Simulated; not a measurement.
# 1T-VBrI bilayer, AA: dipole of the cell against applied field, fitted and tested on a withheld row

System: 1T-VBrI bilayer, AA, 2 I, 2 V and 2 Br in the cell. Cell as run: a = 3.960, b = 3.960, c = 27.575 Å, angles 90.0, 90.0, 120.0°, 6 atoms. From the study “1T-VBrI bilayer (AA) in a perpendicular field”.

Method: plane-wave DFT, r2SCAN-D4, built-in PAW; response to a field along the normal, atoms held. The program's warnings: stability check not made and xc potential rough in thin density. Semilocal functionals give gaps that are too small, and excitons are not included. Spin-orbit coupling is left out, which matters for the bands of elements this heavy.

Results; the value marked ? is withheld:

```tsv
applied field (V/Å)	dipole of the cell (e·Å)
-0.25	-0.2263
-0.03	-0.0701
0	-0.0488
0.03	-0.0275
0.15	?
0.25	0.1291
```

What dipole of the cell should the row at applied field = 0.15 V/Å hold? Fit a suitable law to the other rows.

**Law.** In a weak field the induced dipole is proportional to the field, so the points should lie on a straight line whose intercept is the permanent dipole. In symbols, p = c0 + c1 F, with dipole of the cell in e·Å.

**Fit.** Least squares on 5 rows: the means are 0 for F and -0.04872 for the value; the sums about the means are Sxx = 0.1268 and Sxy = 0.090128. So c1 = Sxy/Sxx = 0.710789 and c0 = -0.04872 − c1 × 0 = -0.04872.

```tsv
applied field (V/Å)	computed	fit	computed − fit
-0.25	-0.2263	-0.22642	0.00012
-0.03	-0.0701	-0.07004	-0.00006
0	-0.0488	-0.04872	-0.00008
0.03	-0.0275	-0.02740	-0.00010
0.25	0.1291	0.12898	0.00012
```

The slope, 0.711 e Å²/V, is the response of the cell; times 14.40 eV Å it is a polarisability volume α of 10.2 Å³. Over the cell's area of 13.58 Å², 4πα/A = 9.47 Å, which in a slab model is d (1 − 1/ε).

**Prediction.** At applied field = 0.15 V/Å the law predicts 0.05790 e·Å. The computed value is 0.0578 e·Å, 0.00010 below the prediction (0.2 % of it). The row lies between fitted rows, so this is an interpolation. The miss is about equal to the rms residual of the fit, 0.00010.

Wall times in the study that this comes from, which may hold more runs than are used here (r2SCAN-D4, spin-polarised, VIBr, 6 atoms, k-mesh 12×12×1, cutoff 500 eV), all on 4 threads of Arm Neoverse V1, shared host:

| run | runs | wall time |
| --- | --- | --- |
| SCF, bands and DOS | 2 | 3.2 min each |
| SCF and bands | 4 | 2.8 to 3 min each |

[Logs are printed without paths, hosts, clocks, repeated set-up lines and the standing remarks that a program may print on its own settings, such as how far it seeks lower states.]

[Hosts, paths, dates, database ids (printed as entryN), source tags and the programs' standing remarks are cut or masked in the printed files.]

[Maps of the electrostatic potential energy from the program leave out the sawtooth potential of an applied field or a dipole correction, so their vacuum need not be flat; planar profiles and work functions include it.]
